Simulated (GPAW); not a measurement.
**Te K ELNES/XANES of TiTe2 (P-3m1) from DFT**

What does one-electron theory with a core hole give for the Te K edge of TiTe2 (P-3m1)?

Method: X-ray absorption from dipole matrix elements to empty bands, plane-wave PAW PBE, in GPAW 26.7.0.

**1. The starting structure**

The structure is trigonal, space group P-3m1 (No. 164). Conventional cell: a = 3.777 Å, b = 3.777 Å, c = 6.498 Å, α = 90.00°, β = 90.00°, γ = 120.00°. Te has 3 Ti at 2.77 Å nearest. Nearest to Ti lie 6 Te at 2.77 Å. Farther neighbours and most contacts between anions are not listed.

Coordinates:

```xyz
3
Lattice="3.7770 0.0000 0.0000 -1.8885 3.2710 0.0000 0.0000 0.0000 6.4980" Properties=species:S:1:pos:R:3 pbc="T T T"
Te    0.0000    2.1807    4.7903
Te    1.8885    1.0903    1.7077
Ti    0.0000    0.0000    0.0000
```

**2. The field without a hole**

A plain self-consistent run shows whether there is a gap, which decides the set-up of the core-hole run.

scf.py

```python
import numpy as np
from ase import Atoms
from ase.parallel import parprint, paropen
from gpaw import GPAW, PW, FermiDirac, Mixer, MixerDif, setup_paths
from gpaw.test import gen
setup_paths.insert(0, '.')
gen('Te', name='nch1s', xcname='PBE', corehole=(1, 0, 0), write_xml=True)
from gpaw.mpi import world
world.barrier()

atoms = Atoms('Te2Ti',
    cell=[[3.777, 0, 0],
     [-1.8885, 3.27097795, 0],
     [0, 0, 6.498]],
    scaled_positions=[[0.33333333, 0.66666667, 0.7372],
     [0.66666667, 0.33333333, 0.2628],
     [0, 0, 0]],
    pbc=True)
atoms.calc = calc = GPAW(legacy_gpaw=True, mode=PW(430, force_complex_dtype=True), xc='PBE', setups={0: 'nch1s'},
    kpts={'size': (8, 8, 4), 'gamma': True}, occupations=FermiDirac(0.05),
    charge=0, mixer=Mixer(0.1, 5, 50), maxiter=150,
    convergence={'density': 0.0001, 'eigenstates': 1e-6}, txt='scf.txt')
energy = atoms.get_potential_energy() + calc.get_reference_energy()
ef = calc.get_fermi_level()
out = dict(energy=energy, fermi=ef, forces=atoms.get_forces().tolist())
parprint(f'all-electron energy {energy:.4f} eV, Fermi level {ef:.4f} eV')
ev = np.array([[calc.get_eigenvalues(k, s) for k in range(len(calc.get_ibz_k_points()))] for s in range(calc.get_number_of_spins())])
out['homo'], out['lumo'], out['counts'] = ev[ev < ef].max(), ev[ev > ef].min(), sorted(set((ev < ef).sum((0, 2)).tolist()))
out['filled'] = (ev[:, 0] < ef).sum(1).tolist()
import json
with paropen('out.json', 'w') as f:
    json.dump(out, f)
```

Launch:

```bash
OMP_NUM_THREADS=1 mpirun -n 4 gpaw python scf.py
```

Numbers of over 12 decimals in the logs are rounded to 6 here.

What it wrote:

```text
Input parameters:
  convergence: {density: 0.0001,
                eigenstates: 1e-06}
  kpts: {gamma: True,
         size: (8, 8, 4)}
  maxiter: 150
  mixer: {backend: pulay,
          beta: 0.1,
          method: separate,
          nmaxold: 5,
          weight: 50}
  mode: {ecut: 430.0,
         force_complex_dtype: True,
         name: pw}
  occupations: {fixmagmom: False,
                name: fermi-dirac,
                width: 0.05}
  setups: {0: nch1s}
  xc: PBE

Initialize ...

[... PAW data sets ...]

Reference energy: -392805.382633  # eV

Spin-paired calculation

[... convergence settings ...]
Symmetries present (total): 6
  [... symmetry matrices ...]

256 k-points: 8 x 8 x 4 Monkhorst-Pack grid + [1/16,1/16,1/8]
35 k-points in the irreducible part of the Brillouin zone
       k-points in crystal coordinates                weights
   0:     0.00000000    0.00000000    0.00000000          1/256
   1:     0.00000000    0.00000000    0.25000000          2/256
   2:     0.00000000    0.00000000    0.50000000          1/256
   3:     0.12500000    0.00000000   -0.25000000          6/256
   4:     0.12500000    0.00000000    0.00000000          6/256
   5:     0.12500000    0.00000000    0.25000000          6/256
   6:     0.12500000    0.00000000    0.50000000          6/256
   7:     0.25000000   -0.12500000    0.00000000          6/256
   8:     0.25000000   -0.12500000    0.25000000         12/256
   9:     0.25000000   -0.12500000    0.50000000          6/256
          ...
  34:     0.50000000    0.50000000    0.50000000          3/256

Wave functions: Plane wave expansion
  Cutoff energy: 430.000 eV
  Number of coefficients (min, max): 1603, 1645
  Pulay-stress correction: 0.000000 eV/Ang^3 (de/decut=0.000000)
  Using FFTW library
  Wavefunction extrapolation:
    Improved wavefunction reuse through dual PAW basis

Occupation numbers: Fermi-Dirac:
  width: 0.0500  # eV

Eigensolver
   Davidson(niter=2)

Densities:
  Coarse grid: 20*20*32 grid
  Fine grid: 40*40*64 grid
  Total Charge: 0.000000

Density mixing:
  Method: separate
  Backend: pulay
  Linear mixing parameter: 0.1
  old densities: 5
  Width of damping distribution: 1.1
  Damping of long wavelength oscillations: 50

[... Hamiltonian set-up ...]
Number of atoms: 3
Number of atomic orbitals: 21
Number of bands in calculation: 19
Number of valence electrons: 24
Bands to converge: occupied

... initialized

Initializing position-dependent things.

Density initialized from atomic densities
Creating initial wave functions:
  19 bands from LCAO basis set

        Te

            Te

       Ti

Atomic positions and initial magnetic moments

Positions:
   0 Te    -0.000000    2.180652    4.790326    ( 0.0000,  0.0000,  0.0000)
   1 Te     1.888500    1.090326    1.707674    ( 0.0000,  0.0000,  0.0000)
   2 Ti     0.000000    0.000000    0.000000    ( 0.0000,  0.0000,  0.0000)

Unit cell:
           periodic     x           y           z      points  spacing
  1. axis:    yes    3.777000    0.000000    0.000000    20     0.1635
  2. axis:    yes   -1.888500    3.270978    0.000000    20     0.1635
  3. axis:    yes    0.000000    0.000000    6.498000    32     0.2031

  Lengths:   3.777000   3.777000   6.498000
  Angles:   90.000000  90.000000 120.000000

Effective grid spacing dv^(1/3) = 0.1844

iter:   1   -15.291895
iter:   2   -15.234409   -1.60  -1.26
iter:   3   -15.127831   -2.01  -1.31
iter:   4   -15.133592   -2.69  -1.56
iter:   5   -15.135407c  -2.85  -1.69
iter:   6   -15.134538c  -3.94  -2.43
iter:   7   -15.135498c  -3.51  -2.50
iter:   8   -15.134092c  -3.93  -2.56
iter:   9   -15.134109c  -4.77  -3.25
iter:  10   -15.134103c  -5.86  -3.46
iter:  11   -15.134101c  -6.41c -3.49
iter:  12   -15.134102c  -6.64c -3.56
iter:  13   -15.134098c  -6.66c -3.93
iter:  14   -15.134101c  -6.73c -4.09c

Converged after 14 iterations.

Dipole moment: (-0.000000, 0.000000, 0.000000) |e|*Ang

Energy contributions relative to reference atoms: (reference = -392805.382633)

Kinetic:        +25.256228
Potential:      -25.470669
External:        +0.000000
XC:             -15.207905
Entropy (-ST):   -0.011304
Local:           +0.293897
SIC:             +0.000000
--------------------------
Free energy:    -15.139753
Extrapolated:   -15.134101

Showing only first 2 kpts
 Kpt  Band  Eigenvalues  Occupancy
  0    10      7.05305    0.00057
  0    11      7.05308    0.00057
  0    12      7.22393    0.00002
  0    13      7.71727    0.00000

  1    10      7.04763    0.00063
  1    11      7.04765    0.00063
  1    12      7.55127    0.00000
  1    13      7.55128    0.00000

Fermi level: 6.64477

No gap
No difference between direct/indirect transitions

Forces in eV/Ang:
  0 Te    0.00000    0.00000   -0.03793
  1 Te    0.00000    0.00000    0.03793
  2 Ti   -0.00000    0.00000    0.00000
Scalar-relativistic atomic PBE calculation for Te (Tellurium, Z=52)
Core hole in 1s state (1s occupation: 2.0)
750 radial gridpoints.
|------------------------------------------------|
|------------------------------------------------|
[... the atom generator's iteration count ...]

Energy contributions:
-------------------------
Kinetic:    +7108.250787
XC:          -175.472212
Potential: -13723.711045
-------------------------
Total:      -6790.932470

state      eigenvalue         ekin         rmax
-----------------------------------------------
1s^2.0 : -1160.814298  1480.750456        0.018
2s^2.0 :  -178.080016   309.379001        0.101
2p^6.0 :  -160.017845   291.944121        0.081
3s^2.0 :   -35.440441    89.454795        0.293
3p^6.0 :   -29.546334    82.849566        0.286
3d^10.0:   -20.582915    75.521181        0.238
4s^2.0 :    -6.034797    24.833656        0.701
4p^6.0 :    -4.205216    21.277200        0.738
4d^10.0:    -1.530975    15.102676        0.811
5s^2.0 :    -0.554494     3.827682        1.795
5p^4.0 :    -0.218855     2.273928        2.171
-----------------------------------------------
(units: Bohr and Hartree)

Generating PAW setup
Kinetic energy of the core from tauc = 7310.467156875816
Cutoffs:
rc(s)=2.230
rc(p)=2.260
rc(d)=2.340
rc(vbar)=2.160
rc(comp)=2.160
rc(nct)=2.340

Kinetic energy of the core states: 7091.499712
Charge: 0.0
Core electrons: 46.0
Valence electrons: 6.0
Pseudo-core charge: 1.877763
Shape function alpha=2.143
Pseudo-electron charge 8.550409
state    eigenvalue         norm
--------------------------------
5s(2) :    -0.554494     1.250797
*s    :     0.445506
5p(4) :    -0.218855     1.042763
*p    :     0.781145
*d    :     0.000000
--------------------------------

Diagonalizing with gridspacing h=0.050

state   all-electron     PAW
-------------------------------
5s:      -0.554494    -0.557554
5p:      -0.218855    -0.220050
*d:                    0.032254
*f:                    0.070321
-------------------------------
all-electron energy -392820.5167 eV, Fermi level 6.6448 eV
```

Elapsed: 7.8 s, on 4 MPI ranks of Intel Xeon Platinum 8559C (Emerald Rapids), shared host; peak memory 0.18 GiB; 30 s of CPU time.

The mesh shows no gap, so the system is treated as a metal and the core electron is put at the Fermi level (neutral cell).

**3. Spectrum without a core hole, Te atom 1**

This cheap baseline ignores the attraction of the hole: it shows the absorber's empty states as they are in the ground state. The data set with a hole of occupation 0 only carries the core orbital.

The absorber has 3 Ti at 2.77 Å (pyramidal, site symmetry 3m).

xas.py

```python
import numpy as np
from ase import Atoms
from ase.parallel import parprint, paropen
from gpaw import GPAW, PW, FermiDirac, Mixer, MixerDif, setup_paths
from gpaw.test import gen
setup_paths.insert(0, '.')
gen('Te', name='nch1s', xcname='PBE', corehole=(1, 0, 0), write_xml=True)
from gpaw.mpi import world
world.barrier()

atoms = Atoms('Te2Ti',
    cell=[[3.777, 0, 0],
     [-1.8885, 3.27097795, 0],
     [0, 0, 6.498]],
    scaled_positions=[[0.33333333, 0.66666667, 0.7372],
     [0.66666667, 0.33333333, 0.2628],
     [0, 0, 0]],
    pbc=True)
atoms.calc = calc = GPAW(legacy_gpaw=True, mode=PW(430, force_complex_dtype=True), xc='PBE', setups={0: 'nch1s'},
    kpts={'size': (10, 10, 5), 'gamma': True}, occupations=FermiDirac(0.1),
    charge=0, mixer=Mixer(0.1, 5, 50), maxiter=150,
    convergence={'density': 0.0001, 'eigenstates': 1e-6}, txt='scf.txt')
energy = atoms.get_potential_energy() + calc.get_reference_energy()
ef = calc.get_fermi_level()
out = dict(energy=energy, fermi=ef, forces=atoms.get_forces().tolist())
parprint(f'all-electron energy {energy:.4f} eV, Fermi level {ef:.4f} eV')
ev = np.array([[calc.get_eigenvalues(k, s) for k in range(len(calc.get_ibz_k_points()))] for s in range(calc.get_number_of_spins())])
out['homo'], out['lumo'], out['counts'] = ev[ev < ef].max(), ev[ev > ef].min(), sorted(set((ev < ef).sum((0, 2)).tolist()))
out['filled'] = (ev[:, 0] < ef).sum(1).tolist()

from ase.units import Ha
from gpaw.xas import dipole_matrix_elements
nb = int(calc.get_number_of_electrons() / 2) + 56
top, nb = nb, nb + 8 + nb // 12
nscf = calc.fixed_density(kpts={'size': (7, 7, 4), 'gamma': True}, nbands=nb,
    convergence={'bands': top, 'eigenstates': 5e-3}, maxiter=60, txt='nscf.txt')
cell = atoms.cell.array
ops = [cell.T @ U.T @ np.linalg.inv(cell.T) for U in nscf.wfs.kd.symmetry.op_scc]
E = np.arange(-25, 34, 0.1)
fwhm = np.interp(E, [4, 25], [9.89, 9.89])
Y, X, zero, highest = 0, 0, 1e9, 1e9
for spin in range(nscf.get_number_of_spins()):
    wfs = nscf.wfs
    mine = wfs.bd.get_slice()  # this rank's bands
    A = dipole_matrix_elements(wfs.setups[0])
    eps = np.zeros((wfs.kd.nibzkpts, nb))
    d = np.zeros((3, A.shape[1], wfs.kd.nibzkpts, nb), complex)
    for kpt in wfs.kpt_u:
        if kpt.s == spin and 0 in kpt.P_ani:
            eps[kpt.k, mine] = kpt.eps_n * Ha
            d[:, :, kpt.k, mine] = (kpt.weight * wfs.nspins / 2) ** 0.5 * np.inner(A, kpt.P_ani[0])
    world.sum(eps)
    world.sum(d)
    T = np.einsum('amkn,bmkn->abkn', d, d.conj()).real
    T = sum(np.einsum('ai,ijkn,bj->abkn', R, T, R) for R in ops) / len(ops)
    empty = eps > ef
    zero, highest = min(zero, eps[empty].min()), min(highest, eps[:, top - 1].min())
    lines = [(eps, T, empty)] if spin == 0 else lines + [(eps, T, empty)]
for eps, T, empty in lines:
    f = np.einsum('aakn->akn', T).reshape(3, -1)
    x = eps.ravel() - zero
    w = np.interp(x, E, fwhm) / 2.35482
    g = np.exp(-0.5 * ((E[:, None] - x) / w) ** 2) / (w * (2 * np.pi) ** 0.5)
    Y = Y + (f * empty.ravel()) @ g.T
    X = X + (f * ~empty.ravel()) @ g.T
out.update(E=E.round(2).tolist(), xas=Y.tolist(), xes=X.tolist(), zero=zero, valid=highest - zero, nk=len(eps), nb=nb)
for i in range(0, len(E), 10):
    parprint(f'{E[i]:7.2f}', *(f'{v:10.3e}' for v in Y[:, i]))
import json
with paropen('out.json', 'w') as f:
    json.dump(out, f)
```

Launch:

```bash
OMP_NUM_THREADS=1 mpirun -n 4 gpaw python xas.py
```

What it wrote:

```text
Input parameters:
  convergence: {density: 0.0001,
                eigenstates: 1e-06}
  kpts: {gamma: True,
         size: (10, 10, 5)}
  maxiter: 150
  mixer: {backend: pulay,
          beta: 0.1,
          method: separate,
          nmaxold: 5,
          weight: 50}
  mode: {ecut: 430.0,
         force_complex_dtype: True,
         name: pw}
  occupations: {fixmagmom: False,
                name: fermi-dirac,
[...]
*p    :     0.781145
*d    :     0.000000
--------------------------------

Diagonalizing with gridspacing h=0.050

state   all-electron     PAW
-------------------------------
5s:      -0.554494    -0.557554
5p:      -0.218855    -0.220050
*d:                    0.032254
*f:                    0.070321
-------------------------------
all-electron energy -392820.5143 eV, Fermi level 6.6545 eV
[...]
32.00  1.431e-08  1.431e-08  1.376e-08
  33.00  1.409e-08  1.409e-08  1.355e-08
[key lines of the parts left out:]
Converged after 14 iterations.
Dipole moment: (-0.000000, 0.000000, 0.000000) |e|*Ang
Free energy:    -15.153740
Fermi level: 6.65452
```

Run time: 16 s. Hardware: 4 MPI ranks; peak memory 0.24 GiB; 62 s of CPU time.

The Te K spectrum, Te atom 1, no core hole (energy from the lowest empty level; intensity scaled to a mean of 1 over the first 20 eV; polarised curves are means over the symmetry-equivalent atoms):

| E (eV) | isotropic | ε ⊥ c | ε ∥ c |
| --- | --- | --- | --- |
| -2.0 | 0.39 | 0.41 | 0.36 |
| -1.5 | 0.44 | 0.46 | 0.41 |
| -1.0 | 0.49 | 0.51 | 0.45 |
| -0.5 | 0.54 | 0.56 | 0.50 |
| 0.0 | 0.59 | 0.61 | 0.55 |
| 0.5 | 0.64 | 0.66 | 0.60 |
| 1.0 | 0.69 | 0.71 | 0.65 |
| 1.5 | 0.73 | 0.75 | 0.70 |
| 2.0 | 0.77 | 0.79 | 0.74 |
| 2.5 | 0.81 | 0.83 | 0.78 |
| 3.0 | 0.85 | 0.86 | 0.82 |
| 3.5 | 0.88 | 0.89 | 0.86 |
| 4.0 | 0.91 | 0.91 | 0.90 |
| 4.5 | 0.93 | 0.94 | 0.93 |
| 5.0 | 0.96 | 0.96 | 0.96 |
| 5.5 | 0.98 | 0.98 | 0.99 |
| 6.0 | 1.00 | 1.00 | 1.01 |
| 6.5 | 1.02 | 1.02 | 1.03 |
| 7.0 | 1.04 | 1.03 | 1.05 |
| 7.5 | 1.06 | 1.05 | 1.07 |
| 8.0 | 1.07 | 1.07 | 1.09 |
| 8.5 | 1.09 | 1.08 | 1.10 |
| 9.0 | 1.10 | 1.10 | 1.12 |
| 9.5 | 1.11 | 1.11 | 1.12 |
| 10.0 | 1.12 | 1.12 | 1.13 |
| 10.5 | 1.13 | 1.13 | 1.14 |
| 11.0 | 1.14 | 1.14 | 1.14 |
| 11.5 | 1.14 | 1.14 | 1.14 |
| 12.0 | 1.14 | 1.15 | 1.13 |
| 12.5 | 1.14 | 1.15 | 1.13 |
| 13.0 | 1.13 | 1.14 | 1.12 |
| 13.5 | 1.13 | 1.14 | 1.11 |
| 14.0 | 1.12 | 1.13 | 1.10 |
| 14.5 | 1.10 | 1.11 | 1.08 |
| 15.0 | 1.09 | 1.10 | 1.06 |
| 15.5 | 1.07 | 1.08 | 1.05 |
| 16.0 | 1.06 | 1.07 | 1.03 |
| 16.5 | 1.04 | 1.05 | 1.02 |
| 17.0 | 1.02 | 1.03 | 1.00 |
| 17.5 | 1.01 | 1.01 | 0.99 |
| 18.0 | 0.99 | 1.00 | 0.98 |
| 18.5 | 0.98 | 0.98 | 0.97 |
| 19.0 | 0.97 | 0.97 | 0.96 |
| 19.5 | 0.96 | 0.96 | 0.96 |
| 20.0 | 0.95 | 0.95 | 0.96 |
| 20.5 | 0.95 | 0.95 | 0.96 |
| 21.0 | 0.95 | 0.94 | 0.97 |
| 21.5 | 0.95 | 0.94 | 0.98 |
| 22.0 | 0.96 | 0.94 | 0.99 |
| 22.5 | 0.96 | 0.95 | 1.00 |
| 23.0 | 0.97 | 0.95 | 1.01 |
| 23.5 | 0.98 | 0.96 | 1.02 |
| 24.0 | 0.99 | 0.97 | 1.03 |
| 24.5 | 1.00 | 0.98 | 1.05 |
| 25.0 | 1.02 | 1.00 | 1.06 |
| 25.5 | 1.03 | 1.01 | 1.07 |
| 26.0 | 1.04 | 1.03 | 1.08 |
| 26.5 | 1.06 | 1.04 | 1.09 |
| 27.0 | 1.07 | 1.06 | 1.09 |
| 27.5 | 1.08 | 1.07 | 1.10 |
| 28.0 | 1.09 | 1.08 | 1.10 |
| 28.5 | 1.10 | 1.10 | 1.10 |
| 29.0 | 1.11 | 1.11 | 1.10 |
| 29.5 | 1.11 | 1.12 | 1.10 |
| 30.0 | 1.11 | 1.12 | 1.10 |
| 30.5 | 1.12 | 1.13 | 1.10 |
| 31.0 | 1.12 | 1.13 | 1.09 |
| 31.5 | 1.11 | 1.13 | 1.09 |
| 32.0 | 1.11 | 1.12 | 1.08 |

Main maxima below 28 eV (height): 11.8 eV (1.14). A K edge sees empty p states on the absorber.

The same matrix elements for filled bands give the Te K emission of Te atom 1 (ground-state approximation; energy from the lowest empty level, largest value 1):

| E (eV) | emission |
| --- | --- |
| -24.00 | 0.00 |
| -23.25 | 0.00 |
| -22.50 | 0.00 |
| -21.75 | 0.00 |
| -21.00 | 0.00 |
| -20.25 | 0.00 |
| -19.50 | 0.00 |
| -18.75 | 0.00 |
| -18.00 | 0.00 |
| -17.25 | 0.00 |
| -16.50 | 0.01 |
| -15.75 | 0.01 |
| -15.00 | 0.02 |
| -14.25 | 0.03 |
| -13.50 | 0.04 |
| -12.75 | 0.07 |
| -12.00 | 0.10 |
| -11.25 | 0.14 |
| -10.50 | 0.19 |
| -9.75 | 0.25 |
| -9.00 | 0.33 |
| -8.25 | 0.41 |
| -7.50 | 0.51 |
| -6.75 | 0.61 |
| -6.00 | 0.72 |
| -5.25 | 0.81 |
| -4.50 | 0.89 |
| -3.75 | 0.95 |
| -3.00 | 0.99 |
| -2.25 | 1.00 |
| -1.50 | 0.98 |
| -0.75 | 0.93 |
| 0.00 | 0.86 |
| 0.75 | 0.77 |
| 1.50 | 0.67 |
| 2.25 | 0.57 |
| 3.00 | 0.47 |

Emission maxima: -2.4 eV (1.00).

**4. Reference energy of the supercell**

The photon energy needs a difference of total energies, so the cell and mesh of the coming hole run are first run without a hole.

scf.py: that of step 2 with these lines changed.

```diff
@@ -10,12 +10,18 @@
 
-atoms = Atoms('Te2Ti',
-    cell=[[3.777, 0, 0],
-     [-1.8885, 3.27097795, 0],
-     [0, 0, 6.498]],
-    scaled_positions=[[0.33333333, 0.66666667, 0.7372],
-     [0.66666667, 0.33333333, 0.2628],
-     [0, 0, 0]],
+atoms = Atoms('Te6Ti3',
+    cell=[[0, 0, 6.498],
+     [-5.6655, 3.27097795, 0],
+     [-5.6655, -3.27097795, 0]],
+    scaled_positions=[[0.7372, 0.33333333, 0.66666667],
+     [0.7372, 0.66666667, 0],
+     [0.7372, 0, 0.33333333],
+     [0.2628, 0, 0.66666667],
+     [0.2628, 0.33333333, 0],
+     [0.2628, 0.66666667, 0.33333333],
+     [0, 0, 0],
+     [0, 0.33333333, 0.33333333],
+     [0, 0.66666667, 0.66666667]],
     pbc=True)
 atoms.calc = calc = GPAW(legacy_gpaw=True, mode=PW(430, force_complex_dtype=True), xc='PBE', setups={0: 'nch1s'},
-    kpts={'size': (8, 8, 4), 'gamma': True}, occupations=FermiDirac(0.05),
+    kpts={'size': (4, 4, 4), 'gamma': True}, occupations=FermiDirac(0.1),
     charge=0, mixer=Mixer(0.1, 5, 50), maxiter=150,
```

Launch:

```bash
OMP_NUM_THREADS=1 mpirun -n 4 gpaw python scf.py
```

What it wrote:

```text
Input parameters:
  convergence: {density: 0.0001,
                eigenstates: 1e-06}
  kpts: {gamma: True,
         size: (4, 4, 4)}
  maxiter: 150
  mixer: {backend: pulay,
          beta: 0.1,
          method: separate,
          nmaxold: 5,
          weight: 50}
  mode: {ecut: 430.0,
         force_complex_dtype: True,
         name: pw}
  occupations: {fixmagmom: False,
                name: fermi-dirac,
[...]
5s(2) :    -0.554494     1.250797
*s    :     0.445506
5p(4) :    -0.218855     1.042763
*p    :     0.781145
*d    :     0.000000
--------------------------------

Diagonalizing with gridspacing h=0.050

state   all-electron     PAW
-------------------------------
5s:      -0.554494    -0.557554
5p:      -0.218855    -0.220050
*d:                    0.032254
*f:                    0.070321
-------------------------------
all-electron energy -1178461.5905 eV, Fermi level 6.6716 eV
[key lines of the parts left out:]
Converged after 13 iterations.
Dipole moment: (-0.000000, 0.000000, -0.000000) |e|*Ang
Free energy:    -45.501628
Fermi level: 6.67155
```

It took 24 s on 4 MPI ranks; peak memory 0.27 GiB; 93 s of CPU time.

Reference energy: -1178461.590 eV with the cores included.

[end of part 1 of 3]

[Banner, clock and machine lines of the logs are left out without a mark of their own.]

[Logs are printed without paths, hosts, clocks, repeated set-up lines and the standing remarks that a program may print on its own settings, such as how far it seeks lower states.]

[Hosts, paths, dates, database ids (printed as entryN), source tags and the programs' standing remarks are cut or masked in the printed files.]

[Lists of maxima count a maximum above −3 eV only where it reaches 4 % of the highest in the window and stands out from its surroundings by 2 % of it (1.5 % where it reaches 55 %); shoulders and weaker maxima are passed over, and of the rest the first, up to two pre-edge ones and the few strongest are named.]
